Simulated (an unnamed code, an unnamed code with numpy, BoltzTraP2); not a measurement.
# Strain and the band edges of Sr2TeO (invented, started as CuAu-ordered zincblende), part 2 of 2

Wanted: volume and shear deformation potentials of Sr2TeO (invented, started as CuAu-ordered zincblende), with elastic constants from the same runs. The cell was relaxed beforehand at this level; its volume lies 27.2 % under that of the starting entry.

unnamed code; DFT PBE, scalar-relativistic, plane waves, PAW.

So far. Step 5 (Strained cell: uniform, -0.5 %): The pressure is 0.71 GPa.

**8. Strained cell: along z, +0.5 %**

A stretch along z gives the potentials and stresses for that axis.

The cell differs from the one that the last finished run ended in (a 5.008 → 5.033 Å, c 4.589 → 4.611 Å).

Contents of input.yaml:

```yaml
crystal:
  lattice:
    - [5.0331565091, 0.0, 0.0]
    - [0.0, 5.0331565091, 0.0]
    - [0.0, 0.0, 4.611464882]
  atoms:
    - { symbol: O, position: [0.0, 0.0, 0.0] }
    - { symbol: Te, position: [0.5, 0.5, 0.5] }
    - { symbol: Sr, position: [0.0, 0.5, -4.18605e-05] }
    - { symbol: Sr, position: [0.5, 0.0, 1.0000418605] }
kpoints:
  mp_grid: { grid: [4, 4, 6] }
hamiltonian:
  xc: pbe
scf:
  occupations: { method: gaussian, width: 0.01 }
  n_extra_bands: 7
output:
  forces: true
  stress: true
  eigenvalues: true
  eigenstates: { kpoints: [[0.0, 0.0, 0.0], [0.0, 0.0, 0.0]] }
  write_potential: true
  volumetric_format: npy
relax:
  adjacent_minimum: "off"
  f_tol: 0.002
  max_steps: 30
```

Launch:

```
dft run input.yaml --threads 2 --pin off --max-ram 5120MiB --backend cpu --events-out ev --progress --plain --runs-dir out
```

Numbers of over 12 decimals in the logs are rounded to 6 here.

What it wrote:

```text
[...]
Crystal: 4 atoms, lattice volume = 116.821 Å³
Basis set: ecut = 420 eV, 2291 PW (Γ), exchange–correlation on 72×72×64 points (8 copies of the dense FFT grid, shifted against one another)
Bands: 28, of which v1, the nominal top of the filled ones, is band 21 counted from 1 (20 counted from 0)
Symmetry: 8 space group operations
[...]
k-point 23: bands = [... 17 lower, 4.6927, 5.1677, 5.1677, 5.3222, 9.3581, 9.3581, 10.6633, 11.7440, ... 3 higher]
--- Relaxed structure (2 steps of the walk, 2 accepted, 0 SCFs on fresh bases) ---
  F+E_penalty+E_count = -14641.34584055 eV   max|allowed force component| = 1.195e-4 eV/Å
  atoms:
    - { symbol: O, position: [0.0, 0.0, 0.0] }
    - { symbol: Te, position: [0.5, 0.5, 0.5] }
    - { symbol: Sr, position: [0.0, 0.5, -4.18605e-5] }
    - { symbol: Sr, position: [0.5, 0.0, 1.0000418605] }
[key lines of the parts left out:]
SCF converged after 5 iterations
Free energy (F): -14641.345841 eV
Fermi energy:    7.020317 eV
P = ⅓ Tr σ = -0.1549 GPa (-1.549 kbar)
```

The job ended after 8 s (2 threads of Intel Xeon Platinum 8259CL at 2.50GHz (Skylake/Cascade Lake), shared host; peak memory 0.44 GiB).

From the run's Fermi level; bands 1 to 21 are filled. Levels at the listed points:

| k1 | k2 | k3 | band 19 (eV) | band 20 (eV) | band 21 (eV) | band 22 (eV) | band 23 (eV) | band 24 (eV) |
| --- | --- | --- | --- | --- | --- | --- | --- | --- |
| 0 | 0 | 0 | -0.7036 | -0.7036 | -0.6675 | 0.6675 | 2.152 | 2.27 |
| 0 | 0 | 0 | -0.7036 | -0.7036 | -0.6675 | 0.6675 | 2.152 | 2.27 |

**9. Strained cell: along z, -0.5 %**

The opposite sign, so that central differences cancel the even orders.

The cell differs from the one that the last finished run ended in (c 4.611 → 4.566 Å).

input.yaml: that of step 8 with these lines changed.

```diff
@@ -4,3 +4,3 @@
     - [0.0, 5.0331565091, 0.0]
-    - [0.0, 0.0, 4.611464882]
+    - [0.0, 0.0, 4.5655796592]
   atoms:
```

What it wrote:

```text
[...]
Crystal: 4 atoms, lattice volume = 115.658 Å³
Basis set: ecut = 420 eV, 2291 PW (Γ), exchange–correlation on 72×72×64 points (8 copies of the dense FFT grid, shifted against one another)
Bands: 28, of which v1, the nominal top of the filled ones, is band 21 counted from 1 (20 counted from 0)
Symmetry: 8 space group operations
[...]
k-point 23: bands = [... 17 lower, 4.8129, 5.2587, 5.2587, 5.4206, 9.4684, 9.4684, 10.7635, 11.9296, ... 3 higher]
--- Relaxed structure (2 steps of the walk, 2 accepted, 0 SCFs on fresh bases) ---
  F+E_penalty+E_count = -14641.34588648 eV   max|allowed force component| = 1.413e-4 eV/Å
  atoms:
    - { symbol: O, position: [0.0, 0.0, 0.0] }
    - { symbol: Te, position: [0.5, 0.5, 0.5] }
    - { symbol: Sr, position: [0.0, 0.5, -4.18605e-5] }
    - { symbol: Sr, position: [0.5, 0.0, 1.0000418605] }
[key lines of the parts left out:]
SCF converged after 5 iterations
Free energy (F): -14641.345886 eV
Fermi energy:    7.147746 eV
P = ⅓ Tr σ = 0.1783 GPa (1.783 kbar)
```

Wall time 8 s (2 threads); peak memory 0.45 GiB.

From the run's Fermi level; bands 1 to 21 are filled. Levels at the listed points:

| k1 | k2 | k3 | band 19 (eV) | band 20 (eV) | band 21 (eV) | band 22 (eV) | band 23 (eV) | band 24 (eV) |
| --- | --- | --- | --- | --- | --- | --- | --- | --- |
| 0 | 0 | 0 | -0.717 | -0.717 | -0.6724 | 0.6724 | 2.16 | 2.242 |
| 0 | 0 | 0 | -0.717 | -0.717 | -0.6724 | 0.6724 | 2.16 | 2.242 |

**10. Deformation potentials**

Levels of different cells share no zero. Differences between bands need none; single edges are taken against the potential at the nuclei and a deep semicore band.

This step: DFT PBE, scalar-relativistic, plane waves, PAW (unnamed code with numpy post-processing).

Numbers from this step:

```yaml
modulus_for_uniform_scaling_voigt: 45 GPa
conduction_volume_potential: 0.889 eV, from the deepest semicore band
valence_volume_potential: 1.014 eV, from the deepest semicore band
longitudinal_constants: 97.2, 97.2, 65.9 GPa, along x, y and z of the run's Cartesian frame, ions relaxed
bulk_modulus: 41.9 GPa
volume_deformation_potential_of_the_gap: -0.124 eV, dE_gap/dlnV
```

Central differences at +-0.005; hydro per unit volume strain; mean over a degenerate set; potential at the nuclei: smooth potential under a Gaussian of 0.2 Å, mean over atoms; neither reference gives absolute potentials; axial rows are left out, since a level close to the edge can cross it under strain. Deformation, by row:

| strain | band | point | kx (Å⁻¹) | ky (Å⁻¹) | kz (Å⁻¹) | dE/d(strain), from the electrostatic potential at the nuclei (eV) | the same from the deepest semicore band (eV) | lowest branch less the mean (eV) | highest branch less the mean (eV) |
| --- | --- | --- | --- | --- | --- | --- | --- | --- | --- |
| hydro | conduction | Γ | 0 | 0 | 0 | 2.934 | 0.889 | - | - |
| hydro | valence | Γ | 0 | 0 | 0 | 3.059 | 1.014 | - | - |

One per cent more volume, by uniform scaling, moves the gap of 1.34 eV by -1 meV.

**11. Summary of results**

```
modulus for uniform scaling (Voigt)     : 45 GPa
conduction volume potential             : 0.889 eV, from the deepest semicore band
valence volume potential                : 1.014 eV, from the deepest semicore band
longitudinal constants                  : 97.2, 97.2, 65.9 GPa, along x, y and z of the run's Cartesian frame, ions relaxed
bulk modulus                            : 41.9 GPa
volume deformation potential of the gap : -0.124 eV, dE_gap/dlnV
```

The gap changes by -0.12 eV per unit of uniform volume strain; no pressure coefficient is given, since the simple scheme used here fails for monoclinic and triclinic cells, for very soft cells and where levels near the edge can cross. The gap hardly moves with uniform scaling of the cell. Differences between bands need no reference. Shifts of a single edge depend on the reference, and neither one used here is absolute. Spin–orbit coupling is left out, which can shift and split bands of the heavier elements. The structure was built on a prototype and is not known to exist; its stability against other structures was not tested. Principal masses come from a fit over all directions and scatter against single directions by up to about 15 % where the bands are not parabolic. Heavy hole masses rest on level differences of a few meV, which the changing plane-wave count disturbs at this cutoff; they can be off by a quarter. The relaxation ended in space group P4/mmm.

[Launcher and loader lines and one remark on files are left out of these logs.]

[Logs are printed without paths, hosts, clocks, repeated set-up lines and the standing remarks that a program may print on its own settings, such as how far it seeks lower states.]

[Hosts, paths, dates, database ids (printed as entryN), source tags and the programs' standing remarks are cut or masked in the printed files.]
